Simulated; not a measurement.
# Simulated STM of Pd(100)-p(2x2)-Li, bridge site, part 2 of 3

Aim: Tersoff-Hamann images and vacuum spectra of Pd(100)-p(2x2)-Li, bridge site.

Plane-wave DFT, PBE, built-in PAW (the session's first sound run).

So far, work function, upper face (eV): step 2 (relaxing the slab) 2.62.

### Step 3. Band densities for the images

This step: plane-wave DFT, PBE, built-in PAW; Tersoff-Hamann images.

In the Tersoff-Hamann model the current follows the density of the states between the Fermi level and the bias, at the tip's place. That density is a faint tail, so the mesh is dense, empty bands are added and converged tightly, and narrow windows give the spectrum.

Contents of input.yaml:

```yaml
crystal:
  lattice:
    - [5.5012907576, 0.0, 0.0]
    - [0.0, 5.5012907576, 0.0]
    - [0.0, 0.0, 25.1850092553]
  atoms:
    - { symbol: Pd, position: [0.25, 0.25, 0.3375023576] }
    - { symbol: Pd, position: [0.25, 0.75, 0.3375023576] }
    - { symbol: Pd, position: [0.75, 0.25, 0.3375023576] }
    - { symbol: Pd, position: [0.75, 0.75, 0.3375023576] }
    - { symbol: Pd, position: [0.0, 0.0, 0.4147308383] }
    - { symbol: Pd, position: [0.0, 0.5, 0.4147308383] }
    - { symbol: Pd, position: [0.5, 0.0, 0.4147308383] }
    - { symbol: Pd, position: [0.5, 0.5, 0.4147308383] }
    - { symbol: Pd, position: [0.25, 0.2521049621, 0.4948163216] }
    - { symbol: Pd, position: [0.25, 0.7478950379, 0.4948163216] }
    - { symbol: Pd, position: [0.75, 0.2535687116, 0.4943777057] }
    - { symbol: Pd, position: [0.75, 0.7464312884, 0.4943777057] }
    - { symbol: Pd, position: [-0.0039533528, 0.0, 0.5717912721] }
    - { symbol: Pd, position: [0.001063523, 0.5, 0.5759987885] }
    - { symbol: Pd, position: [0.5039533528, 0.0, 0.5717912721] }
    - { symbol: Pd, position: [0.498936477, 0.5, 0.5759987885] }
    - { symbol: Li, position: [0.25, 0.0, 0.6505289928] }
kpoints:
  mp_grid: { grid: [12, 12, 1] }
hamiltonian:
  xc: pbe
scf:
  occupations: { method: fermi_dirac, width: 0.05 }
  convergence: { dr2_threshold: 1.0e-09 }
  n_extra_bands: 33
efield:
  axis: 3
  dipole_correction: true
  ramp_position: 0.97
  ramp_width: 0.06
output:
  band_densities:
    - { e_range: [-0.2, 0] }
    - { e_range: [-0.7, 0] }
    - { e_range: [-1.5, 0] }
    - { e_range: [0, 0.2] }
    - { e_range: [0, 0.7] }
    - { e_range: [0, 1.5] }
    - { e_range: [-2.0, -1.8] }
    - { e_range: [-1.8, -1.6] }
    - { e_range: [-1.6, -1.4] }
    - { e_range: [-1.4, -1.2] }
    - { e_range: [-1.2, -1.0] }
    - { e_range: [-1.0, -0.8] }
    - { e_range: [-0.8, -0.6] }
    - { e_range: [-0.6, -0.4] }
    - { e_range: [-0.4, -0.2] }
    - { e_range: [0.2, 0.4] }
    - { e_range: [0.4, 0.6] }
    - { e_range: [0.6, 0.8] }
    - { e_range: [0.8, 1.0] }
    - { e_range: [1.0, 1.2] }
    - { e_range: [1.2, 1.4] }
    - { e_range: [1.4, 1.6] }
    - { e_range: [1.6, 1.8] }
    - { e_range: [1.8, 2.0] }
  band_residual_tolerance: 0.0001
  dos: { projected: true, e_range: [-5, 4] }
  write_potential: true
  write_density: true
  volumetric_format: npy
```

On the command line:

```console
dft run input.yaml --threads 4 --pin off --max-ram 12288MiB --backend cpu --events-out ev --progress --plain --runs-dir out
```

Numbers of over 12 decimals in the logs are rounded to 6 here.

What it wrote:

```text
[...]
Crystal: 17 atoms, lattice volume = 762.204 Å³
Basis set: ecut = 420 eV, 14841 PW (Γ)
Bands: 179, of which v1, the nominal top of the filled ones, is band 146 counted from 1 (145 counted from 0)
Symmetry: 4 space group operations
[...]
k-points: 49 of 144
[...]
SCF iter   1: F=—  HF=-111765.742786 eV  |F-HF|=—  |Δ(HF+E_count)|=         —  Δρ=8.41e-3  dr2=3.34e0  ethr=1.77e-3  p=0.401 e·Å  D=9.52e-2 V/Å  ΔV_dip=-2.40 eV  dr2_dipole=5.57e-3  V_vac-E_F(+/−)=2.41/4.81 eV  ⟨swp⟩=7.4  Hψ=36721  notcnv=0  defer=539
[...]
SCF iter  16: F=-111765.621950 eV  HF=-111765.621950 eV  |F-HF|=6.40e-10  |Δ(HF+E_count)|=   1.05e-9  Δρ=1.45e-7  dr2=3.83e-10  ethr=1.00e-12  p=0.416 e·Å  D=9.87e-2 V/Å  ΔV_dip=-2.48 eV  dr2_dipole=1.26e-11  V_vac-E_F(+/−)=2.63/5.11 eV  ⟨swp⟩=19.6  Hψ=39400  notcnv=0
SCF 1 converged in 16 iterations: F = -111765.621950 eV  dr2 = 3.83e-10
[...]
WARN: The output density's exchange-correlation potential varies sharply where the density is thin. Do not read a vacuum level from v_tot or v_xc, or from such a field of the output density. On a cell that repeats whose density bears no net charge and no dipole along the vacuum's axis use v_es (v_loc + v_h of the components); under efield.dipole_correction with no amplitude use v_es + v_field, which holds any externa [...]
SCF converged after 16 iterations
Free energy (F): -111765.621950 eV
[...]
Internal energy: -111765.315915 eV  (E = F + TS)
E sigma→0 (E₀):  -111765.468933 eV
Entropy (-TS):   -0.306035 eV (-18.002 meV/atom)
Fermi energy:    3.565894 eV
Dipole field:    D = 0.098666 V/Å  (p = 0.415602 e·Å, saw-weighted, corrected)
Work function:   Φ+ = 2.6295 eV   Φ− = 5.1144 eV
[...]
--- Band table (eV; the first three rows and the last of 49) ---
  k-point 0: bands = [... 142 lower, 3.6665, 3.6675, 3.9318, 3.9572, 4.0191, 4.2220, 4.2257, 5.1949, ... 29 higher]
  k-point 1: bands = [... 142 lower, 3.5573, 3.6818, 3.8726, 3.8964, 4.1580, 4.1630, 4.1654, 4.7019, ... 29 higher]
  k-point 2: bands = [... 142 lower, 3.5057, 3.7051, 3.7168, 3.7330, 3.9957, 4.0002, 4.0053, 4.3563, ... 29 higher]
  k-point 48: bands = [... 142 lower, 3.0055, 3.0193, 3.0218, 3.5399, 3.5546, 3.5567, 3.5602, 4.0990, ... 29 higher]
--- Band densities, each state counted as filled ---
  window                                       electrons  max residual (eV)  cut levels
  e_range: [-0.2, 0]                            8.458333             3.8e-6           0
  e_range: [-0.7, 0]                           28.138889             3.8e-6           0
  e_range: [-1.5, 0]                           56.944444             3.8e-6           0
  e_range: [0, 0.2]                             5.097222             2.1e-5           0
  e_range: [0, 0.7]                             8.666667             4.7e-5           0
  e_range: [0, 1.5]                            12.444444             4.7e-5           0
  e_range: [-2, -1.8]                           5.347222             2.1e-6           0
  e_range: [-1.8, -1.6]                         6.611111             2.1e-6           0
  e_range: [-1.6, -1.4]                         8.722222             2.1e-6           0
  e_range: [-1.4, -1.2]                         5.986111             2.2e-6           0
  e_range: [-1.2, -1]                           7.361111             2.1e-6           0
  e_range: [-1, -0.8]                           8.305556             2.1e-6           0
  e_range: [-0.8, -0.6]                         6.722222             2.1e-6           0
  e_range: [-0.6, -0.4]                         9.194444             2.1e-6           0
  e_range: [-0.4, -0.2]                         6.652778             2.1e-6           0
  e_range: [0.2, 0.4]                           1.916667             1.9e-5           0
  e_range: [0.4, 0.6]                           1.208333             3.3e-5           0
  e_range: [0.6, 0.8]                           0.833333             4.7e-5           0
  e_range: [0.8, 1]                             1.333333             2.3e-5           0
  e_range: [1, 1.2]                             0.694444             2.9e-5           0
  e_range: [1.2, 1.4]                           0.888889             3.4e-5           0
  e_range: [1.4, 1.6]                           1.083333             3.4e-5           0
  e_range: [1.6, 1.8]                           1.055556             3.4e-5           0
  e_range: [1.8, 2]                             1.263889             2.2e-5           0
```

Run time: 6.8 min. Hardware: 4 threads of Arm Neoverse V1, shared host; peak memory 7.4 GiB.

Numbers from this step:

```yaml
energy_at_zero_smearing: -111765.4689 eV
work_function_upper_face: 2.629 eV
work_function_lower_face: 5.114 eV
dipole_along_the_normal: 0.4156 e·Å
decay_constant_at_minus_0p2_v: 0.8469 Å⁻¹
decay_constant_at_minus_0p7_v: 0.8857 Å⁻¹
decay_constant_at_minus_1p5_v: 0.9329 Å⁻¹
decay_constant_at_plus_0p2_v: 0.8621 Å⁻¹
decay_constant_at_plus_0p7_v: 0.7705 Å⁻¹
decay_constant_at_plus_1p5_v: 0.6373 Å⁻¹
step_between_the_vacuum_levels: -2.485 eV
```

Tip height over the top atom over a1 and a2. Constant current at the density 1.770e-05 e/Å^3, sample bias -0.2 V.

Values in Å, 12 rows by 16 columns, each cell a mean:
```
3.09 3.13 3.17 3.19 3.19 3.18 3.16 3.13 3.07 3.02 2.97 2.94 2.92 2.94 2.98 3.03
3.06 3.10 3.14 3.16 3.17 3.16 3.13 3.10 3.04 2.99 2.94 2.91 2.90 2.91 2.95 3.00
3.02 3.06 3.09 3.12 3.12 3.11 3.09 3.05 3.00 2.95 2.90 2.87 2.85 2.87 2.91 2.96
2.96 3.00 3.04 3.06 3.07 3.06 3.03 3.00 2.94 2.89 2.85 2.81 2.80 2.82 2.85 2.90
2.92 2.96 3.00 3.02 3.02 3.01 2.99 2.96 2.90 2.86 2.81 2.78 2.77 2.78 2.82 2.86
2.90 2.94 2.97 3.00 3.00 2.99 2.97 2.94 2.88 2.84 2.79 2.76 2.75 2.77 2.80 2.84
2.91 2.95 2.98 3.01 3.01 3.00 2.98 2.95 2.89 2.85 2.80 2.77 2.76 2.77 2.81 2.85
2.94 2.99 3.02 3.04 3.05 3.04 3.02 2.98 2.93 2.88 2.83 2.80 2.79 2.80 2.84 2.89
2.99 3.04 3.07 3.09 3.10 3.09 3.06 3.03 2.98 2.92 2.88 2.84 2.83 2.85 2.88 2.93
3.05 3.09 3.12 3.14 3.15 3.14 3.12 3.08 3.03 2.98 2.93 2.89 2.88 2.90 2.94 2.99
3.08 3.13 3.16 3.18 3.19 3.18 3.15 3.12 3.06 3.01 2.96 2.93 2.92 2.93 2.97 3.02
3.10 3.14 3.17 3.20 3.20 3.19 3.17 3.14 3.08 3.03 2.98 2.95 2.93 2.95 2.99 3.04
```
Columns: a1 from 0 to 0.95; rows upwards: a2 from 0 to 0.95.

Tip height over the top atom over a1 and a2. Constant current at the density 1.425e-06 e/Å^3, sample bias -0.2 V.

Ten even steps from '0' (4.37 Å) to '9' (4.61 Å):
```
78899999887654444456
67899999876654434456
67889998876544333445
56788888765543323345
56677877665432222234
45667776654322111223
34566666543321101123
34556665543211000112
33455555433210000012
33455555433210000012
33455555433210000012
34556665543211000112
34566666543321101123
45667776654322111223
56677877665432222234
56788888765543323345
67889998876544333445
67899999876654434456
78899999887654444456
78899999887654444456
```
Columns: a1 from 0 to 0.95; rows upwards: a2 from 0 to 0.95.

Tip height over the top atom over a1 and a2. Constant current at the density 2.733e-06 e/Å^3, sample bias -0.7 V.

Ten even steps from '_' (4.38 Å) to '@' (4.60 Å):
```
##%%%%@@@@@@@@@@%%%%##**++++======++++**
####%%@@@@@@@@@@%%####**++==========++**
**##%%%%@@@@@@%%%%##**++====------====++
****##%%%%%%%%%%##****++==----------==++
++**######%%######**++==--::::::::::--==
==++****######****++==--::::......::::--
==++++**********++++==--::....__....::--
--==++++******++++==--::....______....::
--====++++**++++====--::..__________..::
--====++++++++++====--::..__________..::
--====++++**++++====--::..__________..::
--==++++******++++==--::....______....::
==++++**********++++==--::....__....::--
==++****######****++==--::::......::::--
++**######%%######**++==--::::::::::--==
****##%%%%%%%%%%##****++==----------==++
**##%%%%@@@@@@%%%%##**++====------====++
####%%@@@@@@@@@@%%####**++==========++**
##%%%%@@@@@@@@@@%%%%##**++++======++++**
##%%@@@@@@@@@@@@@@%%##**++++======++++**
```
Columns: a1 from 0 to 0.95; rows upwards: a2 from 0 to 0.95.

Tip height over the top atom over a1 and a2. Constant current at the density 4.205e-06 e/Å^3, sample bias -1.5 V.

Values in Å, 12 rows by 16 columns, each cell a mean:
```
4.55 4.57 4.58 4.59 4.59 4.59 4.58 4.56 4.54 4.52 4.50 4.49 4.48 4.49 4.50 4.52
4.53 4.55 4.57 4.58 4.58 4.58 4.56 4.55 4.52 4.50 4.48 4.47 4.47 4.47 4.49 4.51
4.51 4.53 4.55 4.56 4.56 4.56 4.54 4.53 4.50 4.48 4.46 4.45 4.44 4.45 4.46 4.48
4.48 4.50 4.52 4.53 4.53 4.53 4.52 4.50 4.47 4.45 4.43 4.42 4.41 4.42 4.43 4.45
4.46 4.48 4.50 4.51 4.52 4.51 4.50 4.48 4.45 4.43 4.41 4.39 4.39 4.40 4.41 4.43
4.45 4.47 4.49 4.50 4.51 4.50 4.49 4.47 4.44 4.42 4.40 4.38 4.38 4.39 4.40 4.42
4.46 4.48 4.49 4.51 4.51 4.50 4.49 4.47 4.45 4.42 4.40 4.39 4.38 4.39 4.41 4.43
4.47 4.49 4.51 4.52 4.53 4.52 4.51 4.49 4.47 4.44 4.42 4.41 4.40 4.41 4.42 4.45
4.50 4.52 4.53 4.55 4.55 4.54 4.53 4.51 4.49 4.47 4.45 4.43 4.43 4.44 4.45 4.47
4.52 4.54 4.56 4.57 4.57 4.57 4.56 4.54 4.52 4.50 4.48 4.46 4.46 4.46 4.48 4.50
4.54 4.56 4.58 4.59 4.59 4.59 4.57 4.56 4.54 4.51 4.49 4.48 4.48 4.48 4.50 4.52
4.55 4.57 4.58 4.59 4.60 4.59 4.58 4.57 4.54 4.52 4.50 4.49 4.49 4.49 4.51 4.53
```
Columns: a1 from 0 to 0.95; rows upwards: a2 from 0 to 0.95.

Density over a1 and a2. Constant height 4.5 Å over the top atom, sample bias -0.7 V.

Ten even steps from '0' (2.22 × 1e-6 e/Å³) to '9' (3.31 × 1e-6 e/Å³):
```
67899999876554333455
67889998876544333445
66788988766543323345
56778887765433222334
45677777654332111233
44566666544321111123
34556665543211000112
23455555432210000012
23445554432110000011
23445554432110000011
23445554432110000011
23455555432210000012
34556665543211000112
44566666544321111123
45677777654332111233
56778887765433222334
66788988766543323345
67889998876544333445
67899999876554333455
67899999876554333455
```
Columns: a1 from 0 to 0.95; rows upwards: a2 from 0 to 0.95.

Local density of states 4 A over the top atom against energy, zero at the Fermi level; values in e/(Å³ eV):

```csv
energy (eV),mean over the cell,over Li (atom 17),over Pd (atom 13)
-1.90,1.3e-6,1.8e-6,1.6e-6
-1.70,1.2e-6,1.5e-6,1.4e-6
-1.50,2.2e-6,2.8e-6,2.6e-6
-1.30,2.9e-6,3.5e-6,3.3e-6
-1.10,6.8e-6,8.8e-6,8.2e-6
-0.90,7.7e-6,9.8e-6,8.5e-6
-0.70,4.3e-6,5.0e-6,4.7e-6
-0.50,6.3e-6,7.8e-6,7.0e-6
-0.30,7.4e-6,9.1e-6,8.2e-6
-0.10,1.7e-5,2.2e-5,1.9e-5
0.10,1.5e-5,1.9e-5,1.7e-5
0.30,1.6e-5,2.1e-5,1.8e-5
0.50,5.8e-5,7.7e-5,6.7e-5
0.70,5.6e-5,7.2e-5,6.3e-5
0.90,1.9e-4,2.5e-4,2.1e-4
1.10,1.0e-4,1.4e-4,1.2e-4
1.30,2.5e-4,3.4e-4,2.9e-4
1.50,3.5e-4,5.0e-4,4.1e-4
1.70,6.5e-4,9.2e-4,7.6e-4
1.90,0.00172,0.00231,0.00196
```

States from 0 to 0.2 eV. Planar mean of the window's density against height over the top atom:

| height over the top atom (Å) | planar mean of the window's density (e/Å³) |
| --- | --- |
| 1.50 | 1.6e-4 |
| 1.75 | 1.1e-4 |
| 2.00 | 7.8e-5 |
| 2.25 | 5.3e-5 |
| 2.50 | 3.6e-5 |
| 2.75 | 2.4e-5 |
| 3.00 | 1.6e-5 |
| 3.25 | 1.1e-5 |
| 3.50 | 6.9e-6 |
| 3.75 | 4.5e-6 |
| 4.00 | 2.9e-6 |
| 4.25 | 1.9e-6 |
| 4.50 | 1.2e-6 |
| 4.75 | 7.9e-7 |
| 5.00 | 5.1e-7 |
| 5.25 | 3.3e-7 |
| 5.50 | 2.1e-7 |
| 5.75 | 1.3e-7 |
| 6.00 | 8.5e-8 |
| 6.25 | 5.5e-8 |
| 6.50 | 3.5e-8 |
| 6.75 | 2.2e-8 |
| 7.00 | 1.4e-8 |

Projected DOS per atom over height of the atomic layer and energy from the Fermi level. Layers: Pd4 Pd4 Pd4 Pd4 Li from below.

Ten even steps from '_' (0.01 states/eV) to '@' (2.84 states/eV), each cell a mean:
```
__________
__________
__________
________..
________..
________..
________..
__________
__________
++**++==__
%%%%##%%__
@@****%%__
%%++**%%..
@@++**@@__
%%====%%__
%%@@@@@@__
++++****__
==++++++__
++******__
==####==__
::@@%%::__
__----____
```
Columns: height of the atomic layer (Å) from 8.5 to 16.4; rows upwards: energy from the Fermi level (eV) from -4.97 to 3.92.

Band density in the ca plane at fractional y = 0.000, with atoms of Pd and Li within 0.2 Å of it.

Ten steps, logarithmic in the rise over the least value, from '0' (0.00 Å⁻³) to '9' (0.40 Å⁻³), each cell a mean:
```
00000269997310001478853110000000000000000000
01000147776200000367642100000000000000000000
11110023443100000133321100000000000000000000
11111001111001100011111000000000000000000000
11110024443100000233321100000000000000000000
00000157876200000467642100000000000000000000
00000269997310001478853110000000000000000000
00000268997310001578742110000000000000000000
00000258997300001477752110000000000000000000
11100135664100000245432100000000000000000000
11111012221001100112111001000000000000000000
11111012221001100112211001000000000000000000
11100135664100000245532100000000000000000000
00000258997300001477752110000000000000000000
00000268997310001578742110000000000000000000
```
Columns run along c (16.0 Å, from fractional 0.30 to 0.93 of the cell), rows up along a (5.5 Å). Atoms in or near the plane, at fractional coordinates: Pd at (0.41, 0.00), Pd at (0.41, 0.50), Pd at (0.57, 0.00), Pd at (0.57, 0.50), Li at (0.65, 0.25).

Band density in the ca plane at fractional y = 0.000, with atoms of Pd and Li within 0.2 Å of it.

Ten steps, logarithmic in the rise over the least value, from '0' (0.0 Å⁻³) to '9' (1.1 Å⁻³), each cell a mean:
```
11111368997410002589874210000000000000000000
11111247875210101477753210000000000000000000
12111123442101111234432110000000000000000000
22211011221011111112222100000000000000000000
12111124443101111234432110000000000000000000
11111247875210101477753210000000000000000000
11111368997410002589874210000000000000000000
11101379998410002699864211000000000000000000
11111258986310002588763211000000000000000000
11111135664101111345542210000000000000000000
12211012321011110122221111000000000000000000
12211012321011110122222111000000000000000000
11111135664101101355542210000000000000000000
11111258986310002688863211000000000000000000
11101379998410002699864211000000000000000000
```
Columns run along c (16.0 Å, from fractional 0.30 to 0.93 of the cell), rows up along a (5.5 Å). Atoms in or near the plane, at fractional coordinates: Pd at (0.41, 0.00), Pd at (0.41, 0.50), Pd at (0.57, 0.00), Pd at (0.57, 0.50), Li at (0.65, 0.25).

Band density in the ca plane at fractional y = 0.000, with atoms of Pd and Li within 0.2 Å of it.

Ten steps, logarithmic in the rise over the least value, from '0' (0.0 Å⁻³) to '9' (2.0 Å⁻³), each cell a mean:
```
11111368997421013799975321000000000000000000
12221246775311112477764211000000000000000000
22221123442112211234432210000000000000000000
22221112221112221122322110000000000000000000
22221123442112211244433210000000000000000000
12211246775311112477764211000000000000000000
11111368997421013799975321000000000000000000
11111379998520014799985321000000000000000000
11111257886311113688864321000000000000000000
22221135654211111355543211000000000000000000
22221112321112211123332111000000000000000000
22221112332112211123332111000000000000000000
12221135654211111356543211000000000000000000
11111258886311113688864321000000000000000000
11111379998520014799985321000000000000000000
```
Columns run along c (16.0 Å, from fractional 0.30 to 0.93 of the cell), rows up along a (5.5 Å). Atoms in or near the plane, at fractional coordinates: Pd at (0.41, 0.00), Pd at (0.41, 0.50), Pd at (0.57, 0.00), Pd at (0.57, 0.50), Li at (0.65, 0.25).

By hand: a state at energy E under a flat barrier decays with κ = 0.512 √(barrier in eV) Å⁻¹. For the window at +0.2 V the mean barrier is 2.63 − (+0.10) = 2.53 eV, so κ = 0.81 Å⁻¹ for states at the zone centre; the fit gives 0.86 Å⁻¹. It is larger, as for states with momentum along the surface, which decay faster.

Over the biases and setpoints the corrugation runs from 0.22 to 0.85 Å.

(Continued in part 3 of 3.)

[Logs are printed without paths, hosts, clocks, repeated set-up lines and the standing remarks that a program may print on its own settings, such as how far it seeks lower states.]

[Hosts, paths, dates, database ids (printed as entryN), source tags and the programs' standing remarks are cut or masked in the printed files.]
